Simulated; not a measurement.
## BN (honeycomb monolayer): the G0W0 gap against the k mesh

Wanted: mesh convergence of the gap correction in BN (honeycomb monolayer).

Method: G0W0 on PBE, plane waves, PAW.

### Step 1. The starting structure

The cell holds 2 atoms: 1 B and 1 N. Cell: a = 2.512 Å, b = 2.512 Å, c = 23.200 Å, α = 90.0°, β = 90.0°, γ = 120.0°. Vacuum lies along c.

As a file:

```cif
data_structure
_symmetry_space_group_name_H-M 'P 1'
_symmetry_Int_Tables_number 1
_cell_length_a 2.5120
_cell_length_b 2.5120
_cell_length_c 23.2000
_cell_angle_alpha 90.000
_cell_angle_beta 90.000
_cell_angle_gamma 120.000
_cell_volume 126.78
loop_
_atom_site_label
_atom_site_type_symbol
_atom_site_fract_x
_atom_site_fract_y
_atom_site_fract_z
_atom_site_occupancy
B1 B 0.33333 0.66667 0.50000 1
N2 N 0.66667 0.33333 0.50000 1
```

The structure was relaxed with PBE. The runs that relaxed it are not among those shown. The default PAW set here is soft_2. Its files were made with PBE. The Coulomb interaction is cut off across the vacuum.

### Step 2. The 3×3×1 mesh

G0W0 replaces the xc potential by the self-energy, built once from these orbitals. Only a window of levels is corrected, while the sums run over the empty bands that the input names.

input.yaml

```yaml
crystal:
  lattice:
    - [2.511967239, 0.0, 0.0]
    - [-1.2559836195, 2.1754274424, 0.0]
    - [0.0, 0.0, 23.2]
  atoms:
    - { symbol: B, position: [0.3333333333, 0.6666666667, 0.4999995867] }
    - { symbol: "N", position: [0.6666666667, 0.3333333333, 0.5000004133] }
  periodic: [true, true, false]
kpoints:
  mp_grid: { grid: [3, 3, 1] }
hamiltonian:
  xc: pbe
scf:
  occupations: { method: fixed }
gw:
  n_empty_bands: 154
  ecut_chi: 66.0
  qp_bands: [v2, c2]
  qp_kpoints: band_edges
  screening: { model: contour_deformation }
```

Command:

```sh
> dft run input.yaml --threads 3 --pin off --max-ram 92160MiB --backend cuda --events-out ev --progress --plain --runs-dir out --devices 1 --max-vram 13GiB
```

Numbers of over 12 decimals in the logs are rounded to 6 here.

What it wrote:

```text
Warning: the atoms were moved onto the symmetric positions of the space group found under crystal.symmetry.tolerance 1.0e-5 (fractional; no operation is sought that the atoms, as they stand in a round, miss by more than twice it, and no atom is moved by as much as it), and the run uses the moved positions. Before a round's move an operation carried an atom to 1.92e-5 Å from where it should land, the largest such dist [...]
GPUs: using 1 of 1 available (devices: 1).
Engine: dft, x86_64-unknown-linux-gnu
Pseudopotentials: kind: paw
Pseudopotential: B, paw, valence charge 3, recommended cutoff 420 eV (normal), B.paw
Pseudopotential: N, paw, valence charge 5, recommended cutoff 420 eV (normal), N.paw
Functional definition: PBE
  parameter kappa = 0.804
  parameter beta = 0.066725
  exchange = pbe_x(kappa = kappa, mu = beta*pi^2/3)
  correlation = pbe_c(beta = beta)
device memory: the entry about to start is reckoned to put 0.9 GiB on a device that reports 54.2 GiB free (of which the cap on the GPU budget leaves the run 13.0 GiB)
GPU FFT provider: cuFFT
GPU libraries: cuBLAS 13.8.2, cuFFT 12.4.0, cuSOLVER 12.3.4
Crystal: 2 atoms, lattice volume = 126.779 Å³
Basis set: ecut = 420 eV, 2471 PW (Γ)
Bands: 8, of which v1, the nominal top of the filled ones, is band 4 counted from 1 (3 counted from 0)
Symmetry: 12 space group operations
Space group: P-6m2 (ITA 187), of the structure as read, at distance tolerance 5.0e-5 Å
k-points: 3 of 9 (time reversal used)
Non-local potential: B, projectors of the file, l = 0: 2, l = 1: 2, l = 2: 1
Non-local potential: N, projectors of the file, l = 0: 2, l = 1: 2, l = 2: 1
PAW form: soft (Blöchl's): semilocal exchange-correlation on the pseudo side does not see the compensation charge
PAW one-centre angular grid: B, 110 points (default); XC on 64 Gauss nodes
PAW one-centre angular grid: N, 110 points (default); XC on 64 Gauss nodes
Initial density: superposition of atomic densities (neutral atoms: chi_scale 0, normalization atom), corrected by the library's trained network
Initial wavefunctions: pseudopotential atomic-orbital guess
GPU buffer pool allocated for 51840 grid points (all kernels)
GPU transforms: local potential and band sums: pruned to the plane-wave sphere, on 18×18×160
Functional: x = pbe(κ = 0.804, μ = 0.219515), c = pbe(β = 0.066725)
SCF iter   1: F=—  HF=-542.325575 eV  |F-HF|=—  |Δ(HF+E_count)|=         —  Δρ=2.28e-3  dr2=2.91e-3  ethr=1.77e-3  ⟨swp⟩=5.3  Hψ=166  notcnv=0  defer=6
preconditioner: auto → none  [insulator: Δε(μ)=4.567 eV  Ē_g=15.791 eV  n_scr=12 (ndim 8)  ℏωp=9.3 eV  f_vac=0.814  ε∞_Penn≈1.3]
SCF iter   2: F=—  HF=-542.326378 eV  |F-HF|=—  |Δ(HF+E_count)|=   8.03e-4  Δρ=1.21e-3  dr2=6.46e-4  ethr=3.64e-5  ⟨swp⟩=3.0  Hψ=72  notcnv=0  defer=6
SCF iter   3: F=—  HF=-542.326596 eV  |F-HF|=—  |Δ(HF+E_count)|=   2.19e-4  Δρ=4.71e-4  dr2=1.29e-4  ethr=8.08e-6  ⟨swp⟩=4.3  Hψ=52  notcnv=0  defer=6
SCF iter   4: F=—  HF=-542.326661 eV  |F-HF|=—  |Δ(HF+E_count)|=   6.53e-5  Δρ=3.44e-5  dr2=1.04e-6  ethr=1.61e-6  ⟨swp⟩=3.0  Hψ=45  notcnv=0  defer=6
iter 5 did not close the SCF: its close was put off for the readings that it lacked (scf_convergence_deferred on its scf_iter line)
SCF iter   5: F=-542.326662 eV  HF=-542.326662 eV  |F-HF|=2.73e-7  |Δ(HF+E_count)|=   7.66e-8  Δρ=8.78e-6  dr2=4.39e-8  ethr=1.30e-8  ⟨swp⟩=2.3  Hψ=37  notcnv=0  defer=6
SCF iter   6: F=-542.326662 eV  HF=-542.326662 eV  |F-HF|=7.11e-9  |Δ(HF+E_count)|=   2.74e-7  Δρ=1.75e-6  dr2=1.25e-9  ethr=5.49e-10  ⟨swp⟩=8.7  Hψ=190  notcnv=0
SCF 1 converged in 6 iterations: F = -542.326662 eV  dr2 = 1.25e-9
[...]
device memory: the entry about to start is reckoned to put 1.4 GiB on a device that reports 49.6 GiB free (of which the cap on the GPU budget leaves the run 13.0 GiB)
NSCF: frozen V_eff on 3 k-points
[...]
device memory: the entry about to start is reckoned to put 4.1 GiB on a device that reports 49.5 GiB free (of which the cap on the GPU budget leaves the run 13.0 GiB)
NSCF: frozen V_eff on 3 k-points
G₀W₀ screening: q 1/3
[... further progress lines ...]
device memory: the entry about to start is reckoned to put 0.3 GiB on a device that reports 48.4 GiB free (of which the cap on the GPU budget leaves the run 13.0 GiB)
NSCF: frozen V_eff on 1 k-points
SCF converged after 6 iterations
Free energy (F): -542.326662 eV
Harris-Foulkes:  -542.326662 eV  (|F-HF|=7.11e-9)
Internal energy: -542.326662 eV  (E = F + TS)
E sigma→0 (E₀):  -542.326662 eV
Fermi energy:    -5.775381 eV
--- Per-component energies (eV) ---
  E_band       = -103.089715
  E_kinetic    = 183.226027
  E_local      = -5821.048918  (includes V_loc(G=0)·N_el)
  E_nonlocal   = 57.504488
  E_hartree    = 2807.057069
  E_xc         = -91.945619
  E_vxc        = -114.037370  (∫ρ·V_xc dr)
  E_paw        = -206.826091  (= ΣΔE_a)
  E_vpaw       = -22.848162  (= ΣTr[D̂ρ^β])
  E_aug_tail   = 0.000101  (compensation charges beyond the density's cutoff)
  E_ewald      = 2529.706282
  E_smearing   = -0.000000  (= −TS)
  E_closure    = 0.000000  (closes the sum)
  Σ components = -542.326662   (vs F -542.326662, Δ=0.00e0)
--- Band table (eV) ---
  k-point 0: bands = ["-23.3986", "-11.0020", "-7.1251", "-7.1251", "-1.1271 (-1.1273°)", "-0.2282 (-0.2426°)", "0.4834", "0.7697"]
  k-point 1: bands = ["-21.4681", "-12.6451", "-9.3578", "-8.3600", "1.2125", "2.2140 (2.2139°)", "3.4709", "3.9188"]
  k-point 2: bands = ["-19.7594", "-13.6515", "-12.9473", "-5.7754", "-1.1559", "6.5171", "7.4822", "8.7524"]
  ° read free of the cell's end (the report's vacuum.weakly_bound_levels)
--- G₀W₀: contour deformation, 5 samples at zero and on the imaginary axis and 1 off it, 9 q-points, 154 empty bands' worth ---
  eigenvalues of the whole cell's RPA ε∞ on this k-mesh (on a slab, of 1 + 4πα/V) = 1.0832, 1.6373, 1.6373; static W/v taken at q = 0 is 0.720212
  gw.qp_kpoints: band_edges: 3 of 3 stored k-points solved, in 1 pass; an edge of the gap read off the rows below is read off those points alone
    ik  band        ε_KS         Σx   Σc(E_QP)       V_xc       Z   E_QP_lin       E_QP  E_QP is
     0     3     -7.1251   -23.9363     3.8645   -19.1561  0.7719    -8.0583    -8.0407  root
     0     4     -7.1251   -23.9363     3.8645   -19.1561  0.7719    -8.0583    -8.0407  root
     0     5     -1.1271    -1.5427    -1.8412    -3.8369  0.8894    -0.6716    -0.6740  root
     0     6     -0.2282    -0.5905    -0.9545    -1.7931  0.9304     0.0204     0.0199  root
     1     3     -9.3578   -23.5683     4.2744   -18.2293  0.7578   -10.4494   -10.4223  root
     1     4     -8.3600   -18.8472     3.0876   -14.5903  0.7605    -9.5637    -9.5293  root
     1     5      1.2125    -7.0279    -3.9566   -12.5954  0.7905     2.8858     2.8235  root
     1     6      2.2140    -2.1149    -2.2916    -5.0683  0.8686     2.8823     2.8758  root
     2     3    -12.9473   -23.8152     5.1499   -17.2847  0.7247   -14.3839   -14.3279  root
     2     4     -5.7754   -20.8661     2.8446   -17.1566  0.7733    -6.6548    -6.6402  root
     2     5     -1.1559    -5.7505    -4.2389   -11.4266  0.7946     0.3256     0.2813  root
     2     6      6.5171    -2.4788    -3.4753    -6.7928  0.8229     7.3696     7.3558  root
```

Wall time 6.4 s (1 × NVIDIA H100 80GB HBM3 (shared by 6 runs) with 3 threads of AMD EPYC 7R13 (Zen 3), shared host); peak memory 1 GiB.

The column dr2 measures how far the density is from self-consistency, as an energy; F and HF (Harris–Foulkes) agree once it is small.

Numbers from this step:

| Quantity | Value |
| --- | --- |
| bands summed | 158 |
| plane waves in the screening matrix | 169 |
| q-points in the mesh | 9 |
| G0W0 gap on the mesh | 5.966 eV |
| k of the valence top | 0.3333, 0.3333, 0 |
| k of the conduction bottom | 0, 0, 0 |
| starting gap on the mesh | 4.619 eV |
| Z at the valence top | 0.7733 |
| Z at the conduction bottom | 0.8894 |
| least direct G0W0 gap on the computed points | 6.921 eV |

The gap on the mesh goes from 4.62 eV to 5.97 eV, a correction of +1.35 eV, though a band edge has moved to another state.

### Step 3. The 6×6×1 mesh

A second mesh at equal bands and cutoff isolates the sampling error.

Edit input.yaml of step 2 so:

```diff
@@ -10,3 +10,3 @@
 kpoints:
-  mp_grid: { grid: [3, 3, 1] }
+  mp_grid: { grid: [6, 6, 1] }
 hamiltonian:
```

What it wrote:

```text
[...]
GPUs: using 1 of 1 available (devices: 1).
[...]
GPU FFT provider: cuFFT
GPU libraries: cuBLAS 13.8.2, cuFFT 12.4.0, cuSOLVER 12.3.4
Crystal: 2 atoms, lattice volume = 126.779 Å³
Basis set: ecut = 420 eV, 2471 PW (Γ)
Bands: 8, of which v1, the nominal top of the filled ones, is band 4 counted from 1 (3 counted from 0)
[... 1 set-up line as in the run before ...]
[...]
k-points: 7 of 36 (time reversal used)
[...]
GPU buffer pool allocated for 51840 grid points (all kernels)
[...]
SCF iter   1: F=—  HF=-542.426093 eV  |F-HF|=—  |Δ(HF+E_count)|=         —  Δρ=1.71e-3  dr2=1.67e-3  ethr=1.77e-3  ⟨swp⟩=6.0  Hψ=399  notcnv=0  defer=14
[...]
SCF iter   7: F=-542.427187 eV  HF=-542.427187 eV  |F-HF|=6.22e-11  |Δ(HF+E_count)|=   2.33e-8  Δρ=5.69e-7  dr2=1.97e-10  ethr=2.02e-10  ⟨swp⟩=5.9  Hψ=318  notcnv=0
SCF 1 converged in 7 iterations: F = -542.427187 eV  dr2 = 1.97e-10
[...]
0     3     -7.1713   -23.6031     3.3974   -19.1550  0.7992    -8.2371    -8.2219  root
     0     4     -7.1713   -23.6031     3.3974   -19.1550  0.7992    -8.2371    -8.2219  root
     0     5     -1.1242    -1.4726    -1.7373    -3.8385  0.9033    -0.4922    -0.4956  root
     0     6     -0.2293    -0.5873    -0.8820    -1.7868  0.9403     0.0888     0.0882  root
     1     3     -9.1332   -23.5259     3.8301   -18.4389  0.7815   -10.4188   -10.3902  root
     1     4     -8.0506   -23.4105     3.5679   -18.7157  0.7926    -9.1968    -9.1775  root
     1     5     -0.2352    -1.4461    -1.7570    -3.8495  0.9012     0.4150     0.4112  root
     1     6      0.6051    -0.7909    -0.9785    -2.1569  0.9337     0.9935     0.9925  root
[...]
6     3    -12.9751   -23.8989     5.0640   -17.2979  0.7320   -14.5826   -14.5121  root
     6     4     -5.8206   -20.6087     2.4512   -17.1724  0.7942    -6.8187    -6.8056  root
     6     5     -1.1548    -6.0508    -3.8158   -11.4591  0.8159     0.4750     0.4378  root
     6     6      6.5313    -2.4714    -3.2397    -6.7880  0.8760     7.5185     7.6082  root
[key lines of the parts left out:]
SCF converged after 7 iterations
Free energy (F): -542.427187 eV
Fermi energy:    -5.820562 eV
```

The job ended after 14 s (1 × NVIDIA H100 80GB HBM3 (shared by 6 runs) with 3 threads; peak memory 1.1 GiB).

Numbers from this step:

| Quantity | Value |
| --- | --- |
| bands summed | 158 |
| plane waves in the screening matrix | 169 |
| q-points in the mesh | 36 |
| G0W0 gap on the mesh | 6.310 eV |
| k of the valence top | 0.3333, 0.3333, 0 |
| k of the conduction bottom | 0, 0, 0 |
| starting gap on the mesh | 4.666 eV |
| Z at the valence top | 0.7942 |
| Z at the conduction bottom | 0.9033 |
| least direct G0W0 gap on the computed points | 7.243 eV |

Against the run with 3×3×1 mesh, 154 empty bands, screening to 66 eV, the gap moves by +0.34 eV, while the start moved by +0.05 eV.

### Step 4. The 12×12×1 mesh

Edit input.yaml of step 3 so:

```diff
@@ -10,3 +10,3 @@
 kpoints:
-  mp_grid: { grid: [6, 6, 1] }
+  mp_grid: { grid: [12, 12, 1] }
 hamiltonian:
```

What it wrote:

```text
[...]
GPUs: using 1 of 1 available (devices: 1).
[...]
GPU FFT provider: cuFFT
GPU libraries: cuBLAS 13.8.2, cuFFT 12.4.0, cuSOLVER 12.3.4
Crystal: 2 atoms, lattice volume = 126.779 Å³
Basis set: ecut = 420 eV, 2471 PW (Γ)
Bands: 8, of which v1, the nominal top of the filled ones, is band 4 counted from 1 (3 counted from 0)
[... 1 set-up line as in the run before ...]
[...]
1     6     -0.0183    -0.6212    -0.8966    -1.8508  0.9396     0.3153     0.3146  root
[...]
18     3    -12.9750   -23.9031     5.0598   -17.2978  0.7318   -14.5900   -14.5205  root
    18     4     -5.8202   -20.5653     2.4183   -17.1727  0.7960    -6.8066    -6.7944  root
    18     5     -1.1547    -6.0936    -3.7765   -11.4590  0.8176     0.4697     0.4343  root
    18     6      6.5316    -2.4712    -3.2500    -6.7877  0.9277     7.6477     7.5982  root
[key lines of the parts left out:]
SCF converged after 7 iterations
Free energy (F): -542.427418 eV
Fermi energy:    -5.820179 eV
```

Elapsed: 34 s, on 1 × NVIDIA H100 80GB HBM3 (shared by 6 runs) with 3 threads; peak memory 1.2 GiB.

Numbers from this step:

```yaml
bands_summed: 158
plane_waves_in_the_screening_matrix: 169
g0w0_gap_on_the_mesh: 6.311 eV
k_of_the_valence_top: 0.3333, 0.3333, 0
k_of_the_conduction_bottom: 0, 0, 0
starting_gap_on_the_mesh: 4.665 eV
least_direct_g0w0_gap_on_the_computed_points: 7.229 eV
```

Against the run with 6×6×1 mesh, 154 empty bands, screening to 66 eV, the gap moves by +0.001 eV.

### Step 5. The 18×18×1 mesh

Edit input.yaml of step 4 so:

```diff
@@ -10,3 +10,3 @@
 kpoints:
-  mp_grid: { grid: [12, 12, 1] }
+  mp_grid: { grid: [18, 18, 1] }
 hamiltonian:
```

What it wrote:

```text
[...]
GPUs: using 1 of 1 available (devices: 1).
[...]
GPU FFT provider: cuFFT
GPU libraries: cuBLAS 13.8.2, cuFFT 12.4.0, cuSOLVER 12.3.4
Crystal: 2 atoms, lattice volume = 126.779 Å³
Basis set: ecut = 420 eV, 2471 PW (Γ)
Bands: 8, of which v1, the nominal top of the filled ones, is band 4 counted from 1 (3 counted from 0)
[... 1 set-up line as in the run before ...]
[...]
1     6     -0.1354    -0.6014    -0.8862    -1.8136  0.9403     0.1912     0.1906  root
[...]
36     3    -12.9750   -23.9035     5.0559   -17.2978  0.7313   -14.5912   -14.5249  root
    36     4     -5.8202   -20.5604     2.4148   -17.1727  0.7961    -6.8052    -6.7931  root
    36     5     -1.1547    -6.0981    -3.7740   -11.4591  0.8178     0.4674     0.4322  root
    36     6      6.5316    -2.4714    -3.2555    -6.7877  0.8892     7.5906     7.5924  root
[key lines of the parts left out:]
SCF converged after 7 iterations
Free energy (F): -542.427359 eV
Fermi energy:    -5.820187 eV
```

Run time: 66 s. Hardware: 1 × NVIDIA H100 80GB HBM3 (shared by 6 runs) with 3 threads; peak memory 1.5 GiB; 2 min of CPU time.

This step gave:

| Item | Value |
| --- | --- |
| bands summed | 158 |
| plane waves in the screening matrix | 169 |
| G0W0 gap on the mesh | 6.311 eV |
| k of the valence top | 0.3333, 0.3333, 0 |
| k of the conduction bottom | 0, 0, 0 |
| starting gap on the mesh | 4.665 eV |
| least direct G0W0 gap on the computed points | 7.225 eV |

Against the run with 12×12×1 mesh, 154 empty bands, screening to 66 eV, the gap moves by −0.0001 eV.

### Step 6. The meshes together

Times are wall times on 1 × NVIDIA H100 80GB HBM3 (shared by 6 runs) with 3 threads of AMD EPYC 7R13 (Zen 3), shared host, good to a factor of about two.

```
   mesh  points  irreducible  start (eV)  G0W0 (eV)  shift (eV)  mean of 1 + 4πα/V (set by the cell height)   time
  3×3×1       9            3       4.619      5.966      +1.347                                        1.45  6.4 s
  6×6×1      36            7       4.666      6.310      +1.644                                        1.37   14 s
12×12×1     144           19       4.665      6.311      +1.646                                        1.38   34 s
18×18×1     324           37       4.665      6.311      +1.646                                        1.38   66 s
```

### Step 7. Summary of results

```json
{"3×3×1": "5.966 eV (shift +1.347)", "6×6×1": "6.310 eV (shift +1.644)", "12×12×1": "6.311 eV (shift +1.646)", "18×18×1": "6.311 eV (shift +1.646)", "settings": "PBE start, 154 empty bands, 66 eV"}
```

In words: The shift is +1.35 eV on 3×3×1 and +1.65 eV on 18×18×1; the last step moves it by −0.0001 eV. The mean of 1 + 4πα/V (set by the cell height) ranges from 1.37 to 1.45 and ends at 1.38. On 18×18×1 the states that bound the G0W0 gap lie 4.696 eV apart in the start, so part of the shift is a change of edge. From 9 to 324 points the time grows 10-fold. Bands and cutoff are modest here, so the values stand off the basis limit.

[Paths, hosts, dates, memory and timing lines, banners, echoed tables and standing remarks are left out of the program output.]

[Logs are printed without paths, hosts, clocks, repeated set-up lines and the standing remarks that a program may print on its own settings, such as how far it seeks lower states.]

[Runs of the session that timed out or met a known fault of the program may be left out.]

[Cells called generated may have been cut or substituted from an entry of the Crystallography Open Database or the Materials Project.]

[Hosts, paths, dates, database ids (printed as entryN), source tags and the programs' standing remarks are cut or masked in the printed files.]
